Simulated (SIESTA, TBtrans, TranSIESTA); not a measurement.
# Sn chain with one H atom in line: electron transport, part 3 of 4

Wanted: T(E) and the current-voltage curve of Sn chain with one H atom in line. The current runs along the third cell vector; the first and last atoms are layers of the leads.

SIESTA 5.4.2, TranSIESTA 5.4.2 and TBtrans 5.4.2; PBE, numerical atomic orbitals (SZP), PseudoDojo norm-conserving files converted to PSML; Green functions with half-infinite leads (the session's first sound run).

So far, transmission at the Fermi level: step 4 (transmission at zero bias) 2.85; step 6 (bias 0.2 V) 2.84. Also open channels of the lead: step 4 3.00.

## (7) Self-consistent junction under bias, case first run, bias 0.4 V

This step: PBE, numerical atomic orbitals (SZP), PseudoDojo norm-conserving files converted to PSML; open system by non-equilibrium Green functions (TranSIESTA 5.4.2).

The bias moves on to 0.4 V from the last converged density.

File DEV.fdf:

```
SystemLabel DEV
NumberOfAtoms 11
NumberOfSpecies 2
%block ChemicalSpeciesLabel
  1 50 Sn
  2 1 H
%endblock ChemicalSpeciesLabel
LatticeConstant 1.0 Ang
%block LatticeVectors
  9.000000 0.000000 0.000000
  0.000000 9.000000 0.000000
  0.000000 0.000000 27.976800
%endblock LatticeVectors
AtomicCoordinatesFormat Ang
%block AtomicCoordinatesAndAtomicSpecies
  4.500000 4.500000 1.375000 1
  4.500000 4.500000 4.125000 1
  4.500000 4.500000 6.875000 1
  4.500000 4.500000 9.625000 1
  4.500000 4.500000 12.375000 1
  4.500000 4.500000 13.988400 2
  4.500000 4.500000 15.601800 1
  4.500000 4.500000 18.351800 1
  4.500000 4.500000 21.101800 1
  4.500000 4.500000 23.851800 1
  4.500000 4.500000 26.601800 1
%endblock AtomicCoordinatesAndAtomicSpecies
XC.Functional GGA
XC.Authors PBE
PAO.BasisSize SZP
PAO.EnergyShift 0.01 Ry
PAO.SplitNorm 0.15
Mesh.Cutoff 250 Ry
ElectronicTemperature 300 K
Spin non-polarized
MaxSCFIterations 120
SCF.MustConverge true
SCF.DM.Tolerance 0.002
SCF.H.Tolerance 0.03 eV
TS.SCF.DM.Tolerance 0.0001
TS.SCF.H.Tolerance 3.675e-04 Ry
SCF.Mixer.Method Pulay
SCF.Mixer.Weight 0.1
SCF.Mixer.History 4
WriteMullikenPop 1
%block kgrid.MonkhorstPack
  1 0 0 0.0
  0 1 0 0.0
  0 0 6 0.0
%endblock kgrid.MonkhorstPack
%block TS.Elecs
  Left
  Right
%endblock TS.Elecs
%block TS.Elec.Left
  HS ELEC.TSHS
  DM-init bulk
  chemical-potential Left
  semi-inf-direction -A3
  electrode-position 1
  bulk true
  Eta 0.0001 eV
  Out-of-core true
  tbt.Out-of-core false
%endblock TS.Elec.Left
%block TS.Elec.Right
  HS ELEC.TSHS
  DM-init bulk
  chemical-potential Right
  semi-inf-direction +A3
  electrode-position end -1
  bulk true
  Eta 0.0001 eV
  Out-of-core true
  tbt.Out-of-core false
%endblock TS.Elec.Right
%block TS.ChemPots
  Left
  Right
%endblock TS.ChemPots
%block TS.ChemPot.Left
  mu V/2
  contour.eq
    begin
      C-Left
      T-Left
    end
%endblock TS.ChemPot.Left
%block TS.Contour.C-Left
  part circle
  from -50.0 eV + V/2 to -10 kT + V/2
  points 25
  method g-legendre
%endblock TS.Contour.C-Left
%block TS.Contour.T-Left
  part tail
  from prev to inf
  points 10
  method g-fermi
%endblock TS.Contour.T-Left
%block TS.ChemPot.Right
  mu -V/2
  contour.eq
    begin
      C-Right
      T-Right
    end
%endblock TS.ChemPot.Right
%block TS.Contour.C-Right
  part circle
  from -50.0 eV - V/2 to -10 kT - V/2
  points 25
  method g-legendre
%endblock TS.Contour.C-Right
%block TS.Contour.T-Right
  part tail
  from prev to inf
  points 10
  method g-fermi
%endblock TS.Contour.T-Right
TS.Elecs.Neglect.Principal true
TS.Contours.Eq.Pole 2.5 eV
%block TS.Contours.nEq
  neq
%endblock TS.Contours.nEq
%block TS.Contour.nEq.neq
  part line
  from -|V|/2 - 5 kT to |V|/2 + 5 kT
  delta 0.02 eV
  method mid-rule
%endblock TS.Contour.nEq.neq
SaveElectrostaticPotential true
DM.UseSaveDM true
SolutionMethod transiesta
TS.Voltage 0.4 eV
TS.SCF.dQ.Converge false
TS.Contours.nEq.Eta 0.005 eV
```

On the command line:

```bash
$ OMP_NUM_THREADS=1 mpirun -n 2 siesta DEV.fdf > main.scf0.4.out
```

What it wrote:

```text
[...]
initatomlists: Number of atoms, orbitals, and projectors:     11   144   185
siesta: k-grid: Number of k-points = 4
ts: Voltage                                         =    0.4000 Volts
Attempting to read DM, EDM from TSDE file... Succeeded...
InitMesh: MESH = 90 x 90 x 270 = 2187000
[...]
iscf     Eharris(eV)        E_KS(eV)     FreeEng(eV)     dDmax    Ef(eV) dHmax(eV)
[...]
ts-scf:    6   -25452.156055   -25452.152724   -25452.152724  0.000951 -4.339124  0.011448
ts-q:    56.166    41.129     0.835    41.129     0.862 -0.681E-02
[...]
ts-q:    56.166    41.129     0.835    41.129     0.862 -0.730E-02
ts-scf:    9   -25452.157059   -25452.155295   -25452.155295  0.000074 -4.339124  0.004386
[...]
SCF Convergence by DM+H criterion
max |DM_out - DM_in|         :     0.0000740178
max |H_out - H_in|      (eV) :     0.0043863349
     Q(TS) - Q(dev)          :    -0.0073039368
SCF cycle converged after 9 iterations
Total charge                  [Q]  :    140.99270
Excess charge                [dQ]  : -7.30394E-03
siesta:         Total =  -21429.941931
siesta:         Fermi =      -4.339124
dhscf: Vacuum level (max, mean) =    0.244587    0.007800 eV
Job completed
```

Wall time 14 s (2 MPI ranks of Arm Neoverse V2, shared host); peak memory 0.64 GiB.

Electrostatic, mean over the points within 1.5 Å of the atoms' projections. Table of potential energy less that at 0 V, bias 0.4 V by z:

z (Å), potential energy less that at 0 V, bias 0.4 V (eV) and a bar from the least value:
```
        0      0.200 ##############################
        1      0.187 #############################
        2      0.174 ############################
        3      0.161 ###########################
        4      0.148 ##########################
        5      0.139 #########################
        6      0.139 #########################
        7      0.150 ##########################
        8      0.112 #######################
        9      0.019 ################
       10      0.003 ###############
       11      0.030 #################
       12      0.042 ##################
       13      0.019 ################
       14     -0.025 #############
       15     -0.051 ###########
       16     -0.054 ##########
       17     -0.038 ############
       18     -0.023 #############
       19     -0.050 ###########
       20     -0.145 ###
       21     -0.176 #
       22     -0.159 ##
       23     -0.153 ###
       24     -0.158 ##
       25     -0.167 ##
       26     -0.177 #
       27     -0.189
```

The open region is not held to a fixed charge; it ends 0.0073 electron under neutrality, which is small. Over a third of the bias falls in the electrode layers or within 2 Å of them; a longer scattering region was not tried.

## (8) Transmission and current under bias, case first run, bias 0.4 V

This step: PBE, numerical atomic orbitals (SZP), PseudoDojo norm-conserving files converted to PSML; open system by non-equilibrium Green functions (TBtrans 5.4.2).

File TBT.fdf:

```
TS.Voltage 0.4 eV
%block TBT.k
  1 0 0 0.0
  0 1 0 0.0
  0 0 1 0.0
%endblock TBT.k
%block TBT.Contour.line
  from -2.0125 eV to 2.0125 eV
  delta 0.025 eV
  method mid-rule
%endblock TBT.Contour.line
TBT.T.Bulk true
TBT.DOS.Gf true
TBT.T.Eig 3
TBT.Elecs.Eta 0.0001 eV
TBT.DOS.A true
TBT.Current.Orb true
%include DEV.fdf
```

On the command line:

```bash
$ OMP_NUM_THREADS=1 mpirun -n 2 tbtrans TBT.fdf > main.tbt0.4.out
```

What it wrote:

```text
[set-up: chosen lines alone; mixer, timer, moment and ruler lines and repeats of a warning are left out throughout]
                           *  WELCOME TO TBtrans  *
reinit: Reading from file TBT.fdf
reinit: System Label: DEV
tbt: Number of transport k-points = 1
tbt: Electronic temperature (reference)             =  300.0000 K
tbt: Voltage                                        =    0.4000 Volts
tbt:           >> Electrodes <<
tbt: >> Left
tbt:   Chemical shift                               =    0.200000 eV
tbt:   Electronic temperature                       =  300.000000 K
[...]
tbt:   Chemical shift                               =   -0.200000 eV
tbt:   Electronic temperature                       =  300.000000 K
tbt:   Electrode self-energy imaginary Eta          =  0.1000E-03 eV
ts:              >> TBtrans contour <<
 Left principal cell is perfect!
 Right principal cell is perfect!
Region (5): [A]-device
  [ 4 -- 8 ]
  [ 1 -- 3 ]
  [ 4 -- 5 ]
  [ 9 -- 11 ]
  [ 7 -- 8 ]
Region (2): [TRI] device region
tbt: [memory] sum of electrode and sparse: 471.094 kB
tbt: Estimated file size of DEV.TBT.nc: 2.120 MB
[...]
Currents (ensure entire Fermi function window):
Left -> Right, V [V] / I [A]: 0.400000     V / 0.436864E-04 A
Left -> Right, V [V] / P [W]: 0.400000     V / -.876758E-05 W
```

It took 1.5 s on 2 MPI ranks; peak memory 0.19 GiB.

One spin; bias 0.4 V. The transmission by energy, zero at the mean Fermi level:

```csv
energy (eV),transmission
-2.000,0.784
-1.900,0.808
-1.800,0.827
-1.700,0.843
-1.600,0.856
-1.500,0.867
-1.400,0.877
-1.300,0.886
-1.200,0.894
-1.100,0.901
-1.000,0.907
-0.900,0.912
-0.800,0.918
-0.700,0.923
-0.600,2.37
-0.500,2.76
-0.400,2.80
-0.300,2.83
-0.200,2.84
-0.100,2.83
0.000,2.82
0.100,2.81
0.200,2.79
0.300,2.78
0.400,2.77
0.500,2.76
0.600,2.75
0.700,2.74
0.800,2.73
0.900,2.71
1.000,2.70
1.100,2.68
1.200,2.67
1.300,2.65
1.400,2.63
1.500,2.62
1.600,2.60
1.700,2.58
1.800,2.57
1.900,2.55
2.000,2.53
```

The current is 87.4 μA for both spins, so I/V is 2.82 G0. TBtrans prints one spin, half of that.

## (9) The open system under bias, case first run, bias 0.6 V

This step: PBE, numerical atomic orbitals (SZP), PseudoDojo norm-conserving files converted to PSML; open system by non-equilibrium Green functions (TranSIESTA 5.4.2).

The bias moves on to 0.6 V from the last converged density.

Edit DEV.fdf of step 7 so:

```diff
@@ -134,3 +134,3 @@
 SolutionMethod transiesta
-TS.Voltage 0.4 eV
+TS.Voltage 0.6 eV
 TS.SCF.dQ.Converge false
```

On the command line:

```bash
$ OMP_NUM_THREADS=1 mpirun -n 2 siesta DEV.fdf > main.scf0.6.out
```

What it wrote:

```text
[...]
initatomlists: Number of atoms, orbitals, and projectors:     11   144   185
siesta: k-grid: Number of k-points = 4
ts: Voltage                                         =    0.6000 Volts
Attempting to read DM, EDM from TSDE file... Succeeded...
InitMesh: MESH = 90 x 90 x 270 = 2187000
[...]
iscf     Eharris(eV)        E_KS(eV)     FreeEng(eV)     dDmax    Ef(eV) dHmax(eV)
[...]
ts-scf:    9   -25452.017463   -25452.011378   -25452.011378  0.000149 -4.339124  0.008384
ts-q:    56.175    41.129     0.818    41.129     0.862 -0.161E-01
[...]
ts-q:    56.175    41.129     0.817    41.129     0.862 -0.161E-01
ts-scf:   12   -25452.004477   -25452.006787   -25452.006787  0.000097 -4.339124  0.001164
[...]
SCF Convergence by DM+H criterion
max |DM_out - DM_in|         :     0.0000965077
max |H_out - H_in|      (eV) :     0.0011644668
     Q(TS) - Q(dev)          :    -0.0160713475
SCF cycle converged after 12 iterations
Total charge                  [Q]  :    140.98393
Excess charge                [dQ]  : -1.60713E-02
siesta:         Total =  -21429.793423
siesta:         Fermi =      -4.339124
dhscf: Vacuum level (max, mean) =    0.344581   -0.002485 eV
Job completed
```

It took 17 s on 2 MPI ranks; peak memory 0.65 GiB.

Electrostatic, mean over the points within 1.5 Å of the atoms' projections. Table of potential energy less that at 0 V, bias 0.6 V by z:

z (Å), potential energy less that at 0 V, bias 0.6 V (eV) and a bar from the least value:
```
        0      0.300 ##############################
        1      0.279 #############################
        2      0.258 ############################
        3      0.237 ###########################
        4      0.216 ##########################
        5      0.198 #########################
        6      0.193 #########################
        7      0.203 #########################
        8      0.141 ######################
        9      0.009 ###############
       10     -0.006 ##############
       11      0.049 #################
       12      0.070 ##################
       13      0.027 ################
       14     -0.057 ############
       15     -0.100 #########
       16     -0.103 #########
       17     -0.077 ###########
       18     -0.054 ############
       19     -0.094 ##########
       20     -0.229 ###
       21     -0.271 #
       22     -0.243 ##
       23     -0.233 ###
       24     -0.238 ##
       25     -0.250 ##
       26     -0.266 #
       27     -0.284
```

The open region is not held to a fixed charge; it ends 0.016 electron under neutrality, which is small. Over a third of the bias falls in the electrode layers or within 2 Å of them; a longer scattering region was not tried.

## (10) Transmission and current under bias, case first run, bias 0.6 V

This step: PBE, numerical atomic orbitals (SZP), PseudoDojo norm-conserving files converted to PSML; open system by non-equilibrium Green functions (TBtrans 5.4.2).

Edit TBT.fdf of step 8 so:

```diff
@@ -1,2 +1,2 @@
-TS.Voltage 0.4 eV
+TS.Voltage 0.6 eV
 %block TBT.k
```

On the command line:

```bash
$ OMP_NUM_THREADS=1 mpirun -n 2 tbtrans TBT.fdf > main.tbt0.6.out
```

What it wrote:

```text
[set-up: chosen lines alone; mixer, timer, moment and ruler lines and repeats of a warning are left out throughout]
                           *  WELCOME TO TBtrans  *
reinit: Reading from file TBT.fdf
reinit: System Label: DEV
tbt: Number of transport k-points = 1
tbt: Electronic temperature (reference)             =  300.0000 K
tbt: Voltage                                        =    0.6000 Volts
tbt:           >> Electrodes <<
tbt: >> Left
tbt:   Chemical shift                               =    0.300000 eV
tbt:   Electronic temperature                       =  300.000000 K
[...]
tbt:   Chemical shift                               =   -0.300000 eV
tbt:   Electronic temperature                       =  300.000000 K
tbt:   Electrode self-energy imaginary Eta          =  0.1000E-03 eV
ts:              >> TBtrans contour <<
 Left principal cell is perfect!
 Right principal cell is perfect!
Region (5): [A]-device
  [ 4 -- 8 ]
  [ 1 -- 3 ]
  [ 4 -- 5 ]
  [ 9 -- 11 ]
  [ 7 -- 8 ]
Region (2): [TRI] device region
tbt: [memory] sum of electrode and sparse: 471.094 kB
tbt: Estimated file size of DEV.TBT.nc: 2.120 MB
[...]
Currents (ensure entire Fermi function window):
Left -> Right, V [V] / I [A]: 0.600000     V / 0.642889E-04 A
Left -> Right, V [V] / P [W]: 0.600000     V / -.193588E-04 W
```

Wall time 1.5 s (2 MPI ranks); peak memory 0.19 GiB.

One spin; bias 0.6 V. Transmission against energy, zero at the mean Fermi level:

```csv
energy (eV),transmission
-2.000,0.773
-1.900,0.801
-1.800,0.823
-1.700,0.840
-1.600,0.855
-1.500,0.867
-1.400,0.878
-1.300,0.887
-1.200,0.895
-1.100,0.902
-1.000,0.908
-0.900,0.914
-0.800,0.919
-0.700,0.924
-0.600,0.931
-0.500,1.95
-0.400,2.68
-0.300,2.77
-0.200,2.79
-0.100,2.79
0.000,2.77
0.100,2.75
0.200,2.74
0.300,2.74
0.400,2.73
0.500,2.74
0.600,2.74
0.700,2.73
0.800,2.73
0.900,2.72
1.000,2.71
1.100,2.70
1.200,2.68
1.300,2.66
1.400,2.64
1.500,2.62
1.600,2.60
1.700,2.58
1.800,2.56
1.900,2.55
2.000,2.53
```

The current is 129 μA for both spins, so I/V is 2.77 G0. TBtrans prints one spin, half of that.

## (11) Transmission and current under bias, case first run, bias 0.8 V

The self-consistent run for this step, of the same form as before, is left out; it ended after 14 cycles with 0.036 electron out of balance.

Edit TBT.fdf of step 10 so:

```diff
@@ -1,2 +1,2 @@
-TS.Voltage 0.6 eV
+TS.Voltage 0.8 eV
 %block TBT.k
```

On the command line:

```bash
$ OMP_NUM_THREADS=1 mpirun -n 2 tbtrans TBT.fdf > main.tbt0.8.out
```

What it wrote:

```text
[set-up: chosen lines alone; mixer, timer, moment and ruler lines and repeats of a warning are left out throughout]
                           *  WELCOME TO TBtrans  *
reinit: Reading from file TBT.fdf
reinit: System Label: DEV
tbt: Number of transport k-points = 1
tbt: Electronic temperature (reference)             =  300.0000 K
tbt: Voltage                                        =    0.8000 Volts
tbt:           >> Electrodes <<
tbt: >> Left
tbt:   Chemical shift                               =    0.400000 eV
tbt:   Electronic temperature                       =  300.000000 K
[...]
tbt:   Chemical shift                               =   -0.400000 eV
tbt:   Electronic temperature                       =  300.000000 K
tbt:   Electrode self-energy imaginary Eta          =  0.1000E-03 eV
ts:              >> TBtrans contour <<
 Left principal cell is perfect!
 Right principal cell is perfect!
Region (5): [A]-device
  [ 4 -- 8 ]
  [ 1 -- 3 ]
  [ 4 -- 5 ]
  [ 9 -- 11 ]
  [ 7 -- 8 ]
Region (2): [TRI] device region
tbt: [memory] sum of electrode and sparse: 471.094 kB
tbt: Estimated file size of DEV.TBT.nc: 2.120 MB
[...]
Currents (ensure entire Fermi function window):
Left -> Right, V [V] / I [A]: 0.800000     V / 0.797534E-04 A
Left -> Right, V [V] / P [W]: 0.800000     V / -.310922E-04 W
```

It took 1.5 s on 2 MPI ranks; peak memory 0.19 GiB.

One spin; bias 0.8 V. Transmission against energy, zero at the mean Fermi level:

```csv
energy (eV),transmission
-2.000,0.754
-1.800,0.817
-1.600,0.854
-1.400,0.880
-1.200,0.898
-1.000,0.912
-0.800,0.923
-0.600,0.933
-0.400,1.81
-0.200,2.63
0.000,2.62
0.200,2.63
0.400,2.68
0.600,2.73
0.800,2.76
0.875,2.76
1.000,2.75
1.200,2.72
1.400,2.67
1.600,2.62
1.800,2.57
2.000,2.52
```

The current is 160 μA for both spins, so I/V is 2.57 G0. TBtrans prints one spin, half of that.

## (12) Transmission and current under bias, case first run, bias 1 V

The self-consistent run for this step, of the same form as before, is left out; it ended after 17 cycles with 0.076 electron out of balance.

Edit TBT.fdf of step 11 so:

```diff
@@ -1,2 +1,2 @@
-TS.Voltage 0.8 eV
+TS.Voltage 1.0 eV
 %block TBT.k
```

On the command line:

```bash
$ OMP_NUM_THREADS=1 mpirun -n 2 tbtrans TBT.fdf > main.tbt1.out
```

What it wrote:

```text
[set-up: chosen lines alone; mixer, timer, moment and ruler lines and repeats of a warning are left out throughout]
                           *  WELCOME TO TBtrans  *
reinit: Reading from file TBT.fdf
reinit: System Label: DEV
tbt: Number of transport k-points = 1
tbt: Electronic temperature (reference)             =  300.0000 K
tbt: Voltage                                        =    1.0000 Volts
tbt:           >> Electrodes <<
tbt: >> Left
tbt:   Chemical shift                               =    0.500000 eV
tbt:   Electronic temperature                       =  300.000000 K
[...]
tbt:   Chemical shift                               =   -0.500000 eV
tbt:   Electronic temperature                       =  300.000000 K
tbt:   Electrode self-energy imaginary Eta          =  0.1000E-03 eV
ts:              >> TBtrans contour <<
 Left principal cell is perfect!
 Right principal cell is perfect!
Region (5): [A]-device
  [ 4 -- 8 ]
  [ 1 -- 3 ]
  [ 4 -- 5 ]
  [ 9 -- 11 ]
  [ 7 -- 8 ]
Region (2): [TRI] device region
tbt: [memory] sum of electrode and sparse: 471.094 kB
tbt: Estimated file size of DEV.TBT.nc: 2.120 MB
[...]
Currents (ensure entire Fermi function window):
Left -> Right, V [V] / I [A]:  1.00000     V / 0.804199E-04 A
Left -> Right, V [V] / P [W]:  1.00000     V / -.341433E-04 W
```

Elapsed: 1.5 s, on 2 MPI ranks; peak memory 0.2 GiB.

One spin; bias 1 V. Table of transmission by energy, zero at the mean Fermi level:

```csv
energy (eV),transmission
-2.000,0.730
-1.900,0.782
-1.800,0.816
-1.700,0.842
-1.600,0.861
-1.500,0.876
-1.400,0.889
-1.300,0.900
-1.200,0.908
-1.100,0.916
-1.000,0.923
-0.900,0.928
-0.800,0.933
-0.700,0.938
-0.600,0.942
-0.500,0.946
-0.400,0.949
-0.300,1.44
-0.200,2.07
-0.100,2.22
0.000,2.30
0.100,2.38
0.200,2.46
0.300,2.55
0.400,2.63
0.500,2.70
0.600,2.76
0.700,2.81
0.800,2.83
0.900,2.84
1.000,2.83
1.100,2.81
1.200,2.77
1.300,2.73
1.400,2.69
1.500,2.65
1.600,2.60
1.700,2.56
1.800,2.52
1.900,2.48
2.000,2.44
```

The current is 161 μA for both spins, so I/V is 2.08 G0. TBtrans prints one spin, half of that.

## (13) Current against voltage, case first run

This step: PBE, numerical atomic orbitals (SZP), PseudoDojo norm-conserving files converted to PSML; open system by non-equilibrium Green functions (SIESTA post-processed).

The currents of all voltages are gathered, beside the estimate that a fixed zero-bias T(E) would give.

The current through one cell, both spins by bias:

```csv
bias (V),self-consistent (μA),from the zero-bias transmission (μA)
0.000,0,0
0.200,44.0,44.1
0.400,87.4,88.2
0.600,129,132
0.800,160,176
1.000,161,220
```

(Continued in part 4 of 4.)

[Logs are printed without paths, hosts, clocks, repeated set-up lines and the standing remarks that a program may print on its own settings, such as how far it seeks lower states.]

[Hosts, paths, dates, database ids (printed as entryN), source tags and the programs' standing remarks are cut or masked in the printed files.]

[The hand estimate by Mott's formula is printed only where it lies within 25 % of the full integral.]
